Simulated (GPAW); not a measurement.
## Settings that the conductance of a Zr chain with one bond drawn out by 1.4 Å needs

Aim: the cheapest settings that leave the conductance of a Zr chain with one bond drawn out by 1.4 Å unchanged.

Main program and level: GPAW 26.7.0; GPAW LCAO, PAW setups; Landauer transmission from Green's functions with principal layers (ASE), zero bias.

Most raw output is cut from this account.

## (1) The starting structure

The cell holds 12 atoms: 12 Zr. Its edges and angles: a = 9.000 Å, b = 9.000 Å, c = 32.600 Å, α = 90.0°, β = 90.0°, γ = 90.0°. Regions: left lead, 6 atoms (6 Zr); right lead, 6 atoms (6 Zr). Vacuum lies along a and b. The structure is stacked along c, and the current runs across the ab planes.

Coordinates:

```cif
data_structure
_symmetry_space_group_name_H-M 'P 1'
_symmetry_Int_Tables_number 1
_cell_length_a 9.0000
_cell_length_b 9.0000
_cell_length_c 32.6000
_cell_angle_alpha 90.000
_cell_angle_beta 90.000
_cell_angle_gamma 90.000
_cell_volume 2640.60
loop_
_atom_site_label
_atom_site_type_symbol
_atom_site_fract_x
_atom_site_fract_y
_atom_site_fract_z
_atom_site_occupancy
Zr1 Zr 0.50000 0.50000 0.03988 1
Zr2 Zr 0.50000 0.50000 0.11963 1
Zr3 Zr 0.50000 0.50000 0.19939 1
Zr4 Zr 0.50000 0.50000 0.27914 1
Zr5 Zr 0.50000 0.50000 0.35890 1
Zr6 Zr 0.50000 0.50000 0.43865 1
Zr7 Zr 0.50000 0.50000 0.56135 1
Zr8 Zr 0.50000 0.50000 0.64110 1
Zr9 Zr 0.50000 0.50000 0.72086 1
Zr10 Zr 0.50000 0.50000 0.80061 1
Zr11 Zr 0.50000 0.50000 0.88037 1
Zr12 Zr 0.50000 0.50000 0.96012 1
```

## (2) The reference run

All settings start at ordinary values; they are then varied in turn, with meshes following the cell where its length changes.

Contents of run.py:

```python
import json
import numpy as np
from ase import Atoms
from ase.transport.calculators import TransportCalculator
from gpaw import GPAW, FermiDirac
from gpaw.lcao.tools import get_lcao_hamiltonian
from scipy.linalg import eigh

# The junction with lead layers at both ends, along the third cell vector
device = Atoms(
    ['Zr', 'Zr', 'Zr', 'Zr', 'Zr', 'Zr', 'Zr', 'Zr', 'Zr', 'Zr', 'Zr', 'Zr'],
    positions=[
        [4.50000, 4.50000, 1.30000],
        [4.50000, 4.50000, 3.90000],
        [4.50000, 4.50000, 6.50000],
        [4.50000, 4.50000, 9.10000],
        [4.50000, 4.50000, 11.70000],
        [4.50000, 4.50000, 14.30000],
        [4.50000, 4.50000, 18.30000],
        [4.50000, 4.50000, 20.90000],
        [4.50000, 4.50000, 23.50000],
        [4.50000, 4.50000, 26.10000],
        [4.50000, 4.50000, 28.70000],
        [4.50000, 4.50000, 31.30000]],
    cell=[[9.0, 0.0, 0.0], [0.0, 9.0, 0.0], [0.0, 0.0, 32.6]],
    pbc=True)

# One principal layer of the lead: the first 4 atoms of the device
lead = Atoms(
    ['Zr', 'Zr', 'Zr', 'Zr'],
    positions=[
        [4.50000, 4.50000, 1.30000],
        [4.50000, 4.50000, 3.90000],
        [4.50000, 4.50000, 6.50000],
        [4.50000, 4.50000, 9.10000]],
    cell=[[9.0, 0.0, 0.0], [0.0, 9.0, 0.0], [0.0, 0.0, 10.4]],
    pbc=True)

settings = dict(mode='lcao', basis='dzp', xc='PBE', h=0.2,
                occupations=FermiDirac(0.1), maxiter=250,
                mixer=dict(beta=0.1, nmaxold=8, weight=100.0),
                convergence=dict(density=0.0001))
energies = np.arange(-2, 2 + 1e-9, 0.05)
eta = 0.0001
n1, n2 = 1, 1
# k and -k transmit alike, so half of the mesh across the current serves
mesh = [(i, j) for i in range(n1) for j in range(n2) if (i, j) <= (-i % n1, -j % n2)]
weights = np.array([1 if (i, j) == (-i % n1, -j % n2) else 2 for i, j in mesh]) / (n1 * n2)

# [... helper functions left out ...]
fermi_lead = ground_state(lead, (1, 1, 11), 'lead.txt')
fermi_device = ground_state(device, (1, 1, 3), 'device.txt')
# [... loop over the mesh left out, but for ...]
        # Shift the lead onto the potential of the device's first layer
        shift = ((H[:, 0, 0] - H0[:, 0, 0]) / S0[0, 0]).real.mean()
# [...]
kT = 8.617333e-5 * 77
bias = [0.1, 0.2, 0.5, 1.0, 1.5, 2.0]
# [... integrals and printing left out ...]
```

Run with:

```sh
OMP_NUM_THREADS=1 OPENBLAS_NUM_THREADS=2 python run.py
```

Run time: 1.9 min. Hardware: 2 threads of Intel Xeon Platinum 8559C (Emerald Rapids), shared host; peak memory 1.3 GiB.

Numbers from this step:

```
conductance                                    : 1.277 G₀
largest coupling past the next principal layer : 1.05e-5 eV
largest misfit of the first principal layer    : 0.04749 eV
shift that aligns the lead                     : -0.002449 eV
basis functions of the junction                : 348
basis functions of a principal layer           : 116
transmission at the Fermi level (one spin)     : 1.274
```

One spin. Transmission, zone mean against energy, zero at the Fermi level:

energy (eV), transmission, zone mean and a bar from the least value:
```
    -2.00       0.48 
    -1.85       0.62 ####
    -1.70       0.74 #######
    -1.60       0.80 #########
    -1.45       0.87 ###########
    -1.30       0.93 ############
    -1.15       0.97 #############
    -1.05       1.00 ##############
    -0.90       1.04 ###############
    -0.75       1.10 #################
    -0.60       1.14 ##################
    -0.50       1.16 ##################
    -0.35       1.19 ###################
    -0.20       1.22 ####################
    -0.05       1.26 #####################
     0.00       1.27 #####################
     0.05       1.32 #######################
     0.20       1.59 ##############################
     0.25       1.59 ##############################
     0.35       1.51 ############################
     0.50       1.37 ########################
     0.60       1.32 #######################
     0.75       1.27 #####################
     0.90       1.24 ####################
     1.05       1.16 ##################
     1.15       1.06 ################
     1.30       1.05 ###############
     1.45       1.05 ###############
     1.60       1.04 ###############
     1.70       1.04 ###############
     1.85       1.03 ###############
     2.00       1.03 ###############
```

Not self-consistent under bias; the bias window is split evenly. Table of current through one cell, from the zero-bias transmission by bias:

| bias (V) | current through one cell, from the zero-bias transmission (μA) |
| --- | --- |
| 0.100 | 9.94 |
| 0.200 | 20.3 |
| 0.500 | 52.9 |
| 1.000 | 105 |
| 1.500 | 152 |
| 2.000 | 196 |

Couplings past the next layer reach 1.1e-5 eV, small enough to drop; the matrix elements of the cell's first layer differ from the bulk lead's by up to 0.047 eV. That layer keeps its own values in the calculation, and only beyond it is the lead taken as perfect. The Fermi levels of lead and junction count from different zeros of potential, one for each periodic cell; with both set to zero, the small remaining shift is what aligns them. By hand: G = 1.277 × 77.48 μS = 98.9 μS, a resistance of 10.1 kΩ; at 0.1 V a linear junction would pass 9.89 μA, and the integral over the bias window gives 9.94 μA.

## (3) Periods in a principal layer

A principal layer must be long enough that orbitals couple only to the neighbouring layers.

run.py: that of step 2 with these lines changed.

```diff
@@ -27,11 +27,9 @@
 
-# One principal layer of the lead: the first 4 atoms of the device
+# One principal layer of the lead: the first 2 atoms of the device
 lead = Atoms(
-    ['Zr', 'Zr', 'Zr', 'Zr'],
+    ['Zr', 'Zr'],
     positions=[
         [4.50000, 4.50000, 1.30000],
-        [4.50000, 4.50000, 3.90000],
-        [4.50000, 4.50000, 6.50000],
-        [4.50000, 4.50000, 9.10000]],
-    cell=[[9.0, 0.0, 0.0], [0.0, 9.0, 0.0], [0.0, 0.0, 10.4]],
+        [4.50000, 4.50000, 3.90000]],
+    cell=[[9.0, 0.0, 0.0], [0.0, 9.0, 0.0], [0.0, 0.0, 5.2]],
     pbc=True)
@@ -50,3 +48,3 @@
 # [... helper functions left out ...]
-fermi_lead = ground_state(lead, (1, 1, 11), 'lead.txt')
+fermi_lead = ground_state(lead, (1, 1, 22), 'lead.txt')
 fermi_device = ground_state(device, (1, 1, 3), 'device.txt')
```

It took 2.3 min on 2 threads; peak memory 1.2 GiB.

Numbers from this step:

```yaml
conductance: 0.8886 G₀
largest_coupling_past_the_next_principal_layer: 0.7365 eV
largest_misfit_of_the_first_principal_layer: 0.02882 eV
shift_that_aligns_the_lead: -0.002144 eV
basis_functions_of_a_principal_layer: 58
transmission_at_the_fermi_level_one_spin: 0.8768
```

One spin. The transmission, zone mean by energy, zero at the Fermi level:

| energy (eV) | transmission, zone mean |
| --- | --- |
| -2.00 | 1.1e-4 |
| -1.85 | 0.807 |
| -1.70 | 0.763 |
| -1.60 | 0.780 |
| -1.45 | 0.839 |
| -1.30 | 0.914 |
| -1.15 | 0.998 |
| -1.05 | 1.04 |
| -0.90 | 1.10 |
| -0.75 | 1.14 |
| -0.60 | 0.998 |
| -0.50 | 0.880 |
| -0.35 | 1.06 |
| -0.25 | 1.29 |
| -0.20 | 1.17 |
| -0.05 | 0.748 |
| 0.00 | 0.877 |
| 0.05 | 1.17 |
| 0.20 | 0.949 |
| 0.25 | 1.59 |
| 0.35 | 1.15 |
| 0.50 | 0.817 |
| 0.60 | 0.838 |
| 0.75 | 0.242 |
| 0.90 | 1.30 |
| 1.05 | 1.23 |
| 1.15 | 1.14 |
| 1.30 | 1.07 |
| 1.45 | 1.07 |
| 1.60 | 1.06 |
| 1.70 | 1.06 |
| 1.85 | 1.00 |
| 2.00 | 1.04 |

Not self-consistent under bias; the bias window is split evenly. The current through one cell, from the zero-bias transmission by bias:

| bias (V) | current through one cell, from the zero-bias transmission (μA) |
| --- | --- |
| 0.100 | 7.10 |
| 0.200 | 14.8 |
| 0.500 | 37.8 |
| 1.000 | 79.6 |
| 1.500 | 110 |
| 2.000 | 149 |

The conductance, 0.889 G₀, lies 30 % below that of the base run. Couplings past the next layer reach 0.74 eV, too large to drop without error; the matrix elements of the cell's first layer differ from the bulk lead's by up to 0.029 eV. That layer keeps its own values in the calculation, and only beyond it is the lead taken as perfect.

## (4) Varying the periods in a principal layer

run.py: that of step 3 with these lines changed.

```diff
@@ -27,9 +27,10 @@
 
-# One principal layer of the lead: the first 2 atoms of the device
+# One principal layer of the lead: the first 3 atoms of the device
 lead = Atoms(
-    ['Zr', 'Zr'],
+    ['Zr', 'Zr', 'Zr'],
     positions=[
         [4.50000, 4.50000, 1.30000],
-        [4.50000, 4.50000, 3.90000]],
-    cell=[[9.0, 0.0, 0.0], [0.0, 9.0, 0.0], [0.0, 0.0, 5.2]],
+        [4.50000, 4.50000, 3.90000],
+        [4.50000, 4.50000, 6.50000]],
+    cell=[[9.0, 0.0, 0.0], [0.0, 9.0, 0.0], [0.0, 0.0, 7.8]],
     pbc=True)
@@ -48,3 +49,3 @@
 # [... helper functions left out ...]
-fermi_lead = ground_state(lead, (1, 1, 22), 'lead.txt')
+fermi_lead = ground_state(lead, (1, 1, 15), 'lead.txt')
 fermi_device = ground_state(device, (1, 1, 3), 'device.txt')
```

It took 2.5 min on 2 threads; peak memory 1.2 GiB.

This step gave:

| Item | Value |
| --- | --- |
| conductance | 0.4595 G₀ |
| largest coupling past the next principal layer | 0.01987 eV |
| largest misfit of the first principal layer | 0.02982 eV |
| shift that aligns the lead | -0.002080 eV |
| basis functions of a principal layer | 87 |
| transmission at the Fermi level (one spin) | 0.4744 |

One spin. Table of transmission, zone mean by energy, zero at the Fermi level:

energy (eV), transmission, zone mean and a bar:
```
    -2.00       0.51 #########
    -1.85       0.64 ###########
    -1.70       0.76 #############
    -1.60       0.82 ###############
    -1.45       0.89 ################
    -1.35       0.93 #################
    -1.30       0.05 
    -1.15       0.97 ##################
    -1.05       1.05 ###################
    -0.90       1.11 ####################
    -0.75       1.14 #####################
    -0.60       1.17 #####################
    -0.50       1.19 ######################
    -0.35       1.22 ######################
    -0.20       1.27 #######################
    -0.15       1.28 #######################
    -0.05       0.56 ##########
     0.00       0.47 ########
     0.05       0.27 ####
     0.20       1.62 ##############################
     0.25       1.62 ##############################
     0.35       1.54 ############################
     0.50       1.39 ##########################
     0.60       1.33 ########################
     0.75       1.29 ########################
     0.90       1.26 #######################
     1.05       1.18 ######################
     1.15       1.07 ###################
     1.30       1.07 ###################
     1.45       1.06 ###################
     1.60       1.06 ###################
     1.70       1.06 ###################
     1.85       1.04 ###################
     2.00       1.04 ###################
```

Not self-consistent under bias; the bias window is split evenly. Table of current through one cell, from the zero-bias transmission by bias:

| bias (V) | current through one cell, from the zero-bias transmission (μA) |
| --- | --- |
| 0.100 | 3.43 |
| 0.200 | 7.80 |
| 0.500 | 37.2 |
| 1.000 | 90.1 |
| 1.500 | 138 |
| 2.000 | 184 |

The conductance, 0.459 G₀, lies 64 % below that of the base run. Couplings past the next layer reach 0.020 eV, too large to drop without error; the matrix elements of the cell's first layer differ from the bulk lead's by up to 0.030 eV. That layer keeps its own values in the calculation, and only beyond it is the lead taken as perfect.

## (5) Varying the periods in a principal layer

run.py: that of step 4 with these lines changed.

```diff
@@ -27,5 +27,5 @@
 
-# One principal layer of the lead: the first 3 atoms of the device
+# One principal layer of the lead: the first 5 atoms of the device
 lead = Atoms(
-    ['Zr', 'Zr', 'Zr'],
+    ['Zr', 'Zr', 'Zr', 'Zr', 'Zr'],
     positions=[
@@ -33,4 +33,6 @@
         [4.50000, 4.50000, 3.90000],
-        [4.50000, 4.50000, 6.50000]],
-    cell=[[9.0, 0.0, 0.0], [0.0, 9.0, 0.0], [0.0, 0.0, 7.8]],
+        [4.50000, 4.50000, 6.50000],
+        [4.50000, 4.50000, 9.10000],
+        [4.50000, 4.50000, 11.70000]],
+    cell=[[9.0, 0.0, 0.0], [0.0, 9.0, 0.0], [0.0, 0.0, 13.0]],
     pbc=True)
@@ -49,3 +51,3 @@
 # [... helper functions left out ...]
-fermi_lead = ground_state(lead, (1, 1, 15), 'lead.txt')
+fermi_lead = ground_state(lead, (1, 1, 9), 'lead.txt')
 fermi_device = ground_state(device, (1, 1, 3), 'device.txt')
```

Wall time 2.8 min (2 threads); peak memory 1.3 GiB.

The conductance equals that of the base run to 0.2 %. Couplings past the next layer reach 2.4e-9 eV, small enough to drop; the matrix elements of the cell's first layer differ from the bulk lead's by up to 0.21 eV. That layer keeps its own values in the calculation, and only beyond it is the lead taken as perfect.

## (6) Convergence in the periods in a principal layer

The runs and the base run on one axis.

This step: convergence of the conductance (GPAW 26.7.0).

Conductance against periods in a principal layer:

| periods in a principal layer | conductance (G₀) |
| --- | --- |
| 2.00 | 0.889 |
| 3.00 | 0.459 |
| 4.00 | 1.28 |
| 5.00 | 1.28 |

## (7) Varying the smearing: width = 0.01

Smearing helps the SCF of a metal converge, but it blurs occupations at band edges near the Fermi level.

This step: GPAW LCAO, PAW setups; Landauer transmission from Green's functions with principal layers (ASE), zero bias (GPAW 26.7.0).

run.py: that of step 5 with these lines changed.

```diff
@@ -27,5 +27,5 @@
 
-# One principal layer of the lead: the first 5 atoms of the device
+# One principal layer of the lead: the first 4 atoms of the device
 lead = Atoms(
-    ['Zr', 'Zr', 'Zr', 'Zr', 'Zr'],
+    ['Zr', 'Zr', 'Zr', 'Zr'],
     positions=[
@@ -34,5 +34,4 @@
         [4.50000, 4.50000, 6.50000],
-        [4.50000, 4.50000, 9.10000],
-        [4.50000, 4.50000, 11.70000]],
-    cell=[[9.0, 0.0, 0.0], [0.0, 9.0, 0.0], [0.0, 0.0, 13.0]],
+        [4.50000, 4.50000, 9.10000]],
+    cell=[[9.0, 0.0, 0.0], [0.0, 9.0, 0.0], [0.0, 0.0, 10.4]],
     pbc=True)
@@ -40,3 +39,3 @@
 settings = dict(mode='lcao', basis='dzp', xc='PBE', h=0.2,
-                occupations=FermiDirac(0.1), maxiter=250,
+                occupations=FermiDirac(0.01), maxiter=250,
                 mixer=dict(beta=0.1, nmaxold=8, weight=100.0),
@@ -51,3 +50,3 @@
 # [... helper functions left out ...]
-fermi_lead = ground_state(lead, (1, 1, 9), 'lead.txt')
+fermi_lead = ground_state(lead, (1, 1, 11), 'lead.txt')
 fermi_device = ground_state(device, (1, 1, 3), 'device.txt')
```

Run time: 4.7 min. Hardware: 2 threads; peak memory 1.3 GiB.

Numbers from this step:

| Property | Result |
| --- | --- |
| conductance | 1.496 G₀ |
| largest coupling past the next principal layer | 1.05e-5 eV |
| largest misfit of the first principal layer | 0.1180 eV |
| shift that aligns the lead | -0.009060 eV |
| basis functions of a principal layer | 116 |
| transmission at the Fermi level (one spin) | 1.487 |

One spin. The transmission, zone mean by energy, zero at the Fermi level:

| energy (eV) | transmission, zone mean |
| --- | --- |
| -2.000 | 0.491 |
| -1.800 | 0.659 |
| -1.600 | 0.810 |
| -1.400 | 0.910 |
| -1.200 | 0.957 |
| -1.000 | 1.02 |
| -0.800 | 1.10 |
| -0.600 | 1.14 |
| -0.400 | 1.18 |
| -0.200 | 1.24 |
| 0.000 | 1.49 |
| 0.050 | 1.80 |
| 0.200 | 1.60 |
| 0.400 | 1.38 |
| 0.600 | 1.28 |
| 0.800 | 1.26 |
| 1.000 | 1.15 |
| 1.200 | 1.06 |
| 1.400 | 1.05 |
| 1.600 | 1.03 |
| 1.800 | 1.03 |
| 2.000 | 1.03 |

Not self-consistent under bias; the bias window is split evenly. Table of current through one cell, from the zero-bias transmission by bias:

| bias (V) | current through one cell, from the zero-bias transmission (μA) |
| --- | --- |
| 0.100 | 11.7 |
| 0.200 | 23.2 |
| 0.500 | 56.1 |
| 1.000 | 107 |
| 1.500 | 153 |
| 2.000 | 198 |

The conductance, 1.50 G₀, lies 17 % above that of the base run.

## (8) Smearing: width = 0.03

run.py: that of step 7 with these lines changed.

```diff
@@ -39,3 +39,3 @@
 settings = dict(mode='lcao', basis='dzp', xc='PBE', h=0.2,
-                occupations=FermiDirac(0.01), maxiter=250,
+                occupations=FermiDirac(0.03), maxiter=250,
                 mixer=dict(beta=0.1, nmaxold=8, weight=100.0),
```

Elapsed: 2.8 min, on 2 threads; peak memory 1.3 GiB.

Numbers from this step:

```
conductance                                 : 1.368 G₀
largest misfit of the first principal layer : 0.09076 eV
shift that aligns the lead                  : -0.01074 eV
transmission at the Fermi level (one spin)  : 1.328
```

One spin. The transmission, zone mean by energy, zero at the Fermi level:

| energy (eV) | transmission, zone mean |
| --- | --- |
| -2.000 | 0.490 |
| -1.800 | 0.665 |
| -1.600 | 0.813 |
| -1.400 | 0.904 |
| -1.200 | 0.955 |
| -1.000 | 1.02 |
| -0.800 | 1.09 |
| -0.600 | 1.15 |
| -0.400 | 1.18 |
| -0.200 | 1.23 |
| 0.000 | 1.33 |
| 0.050 | 1.87 |
| 0.200 | 1.60 |
| 0.400 | 1.39 |
| 0.600 | 1.29 |
| 0.800 | 1.25 |
| 1.000 | 1.17 |
| 1.200 | 1.06 |
| 1.400 | 1.05 |
| 1.600 | 1.04 |
| 1.800 | 1.03 |
| 2.000 | 1.03 |

Not self-consistent under bias; the bias window is split evenly. Current through one cell, from the zero-bias transmission against bias:

| bias (V) | current through one cell, from the zero-bias transmission (μA) |
| --- | --- |
| 0.100 | 11.2 |
| 0.200 | 22.9 |
| 0.500 | 55.9 |
| 1.000 | 107 |
| 1.500 | 154 |
| 2.000 | 198 |

The conductance, 1.37 G₀, lies 7.2 % above that of the base run.

## (9) Smearing: width = 0.2

run.py: that of step 8 with these lines changed.

```diff
@@ -39,3 +39,3 @@
 settings = dict(mode='lcao', basis='dzp', xc='PBE', h=0.2,
-                occupations=FermiDirac(0.03), maxiter=250,
+                occupations=FermiDirac(0.2), maxiter=250,
                 mixer=dict(beta=0.1, nmaxold=8, weight=100.0),
```

Elapsed: 2.7 min, on 2 threads; peak memory 1.3 GiB.

One spin. The transmission, zone mean by energy, zero at the Fermi level:

energy (eV), transmission, zone mean and a bar from the least value:
```
   -2.000       0.48 
   -1.800       0.65 #####
   -1.600       0.79 #########
   -1.400       0.88 ###########
   -1.200       0.95 #############
   -1.000       1.16 ###################
   -0.800       1.06 ################
   -0.600       1.12 ##################
   -0.400       1.17 ###################
   -0.200       1.21 #####################
    0.000       1.25 ######################
    0.200       1.45 ###########################
    0.300       1.54 ##############################
    0.400       1.51 #############################
    0.600       1.37 #########################
    0.800       1.29 #######################
    1.000       1.23 #####################
    1.200       1.06 ################
    1.400       1.05 ################
    1.600       1.05 ################
    1.800       1.04 ################
    2.000       1.03 ################
```

The conductance, 1.25 G₀, lies 2.1 % below that of the base run.

## (10) Varying the smearing: width = 0.4

run.py: that of step 9 with these lines changed.

```diff
@@ -39,3 +39,3 @@
 settings = dict(mode='lcao', basis='dzp', xc='PBE', h=0.2,
-                occupations=FermiDirac(0.2), maxiter=250,
+                occupations=FermiDirac(0.4), maxiter=250,
                 mixer=dict(beta=0.1, nmaxold=8, weight=100.0),
```

The job ended after 2.7 min (2 threads; peak memory 1.3 GiB).

The conductance, 1.23 G₀, lies 3.8 % below that of the base run.

## (11) Convergence in the smearing

This step: convergence of the conductance (GPAW 26.7.0).

Conductance against smearing:

| smearing (eV) | conductance (G₀) |
| --- | --- |
| 0.010 | 1.50 |
| 0.030 | 1.37 |
| 0.100 | 1.28 |
| 0.200 | 1.25 |
| 0.400 | 1.23 |

[end of part 1 of 2]

[Logs are printed without paths, hosts, clocks, repeated set-up lines and the standing remarks that a program may print on its own settings, such as how far it seeks lower states.]

[Hosts, paths, dates, database ids (printed as entryN), source tags and the programs' standing remarks are cut or masked in the printed files.]
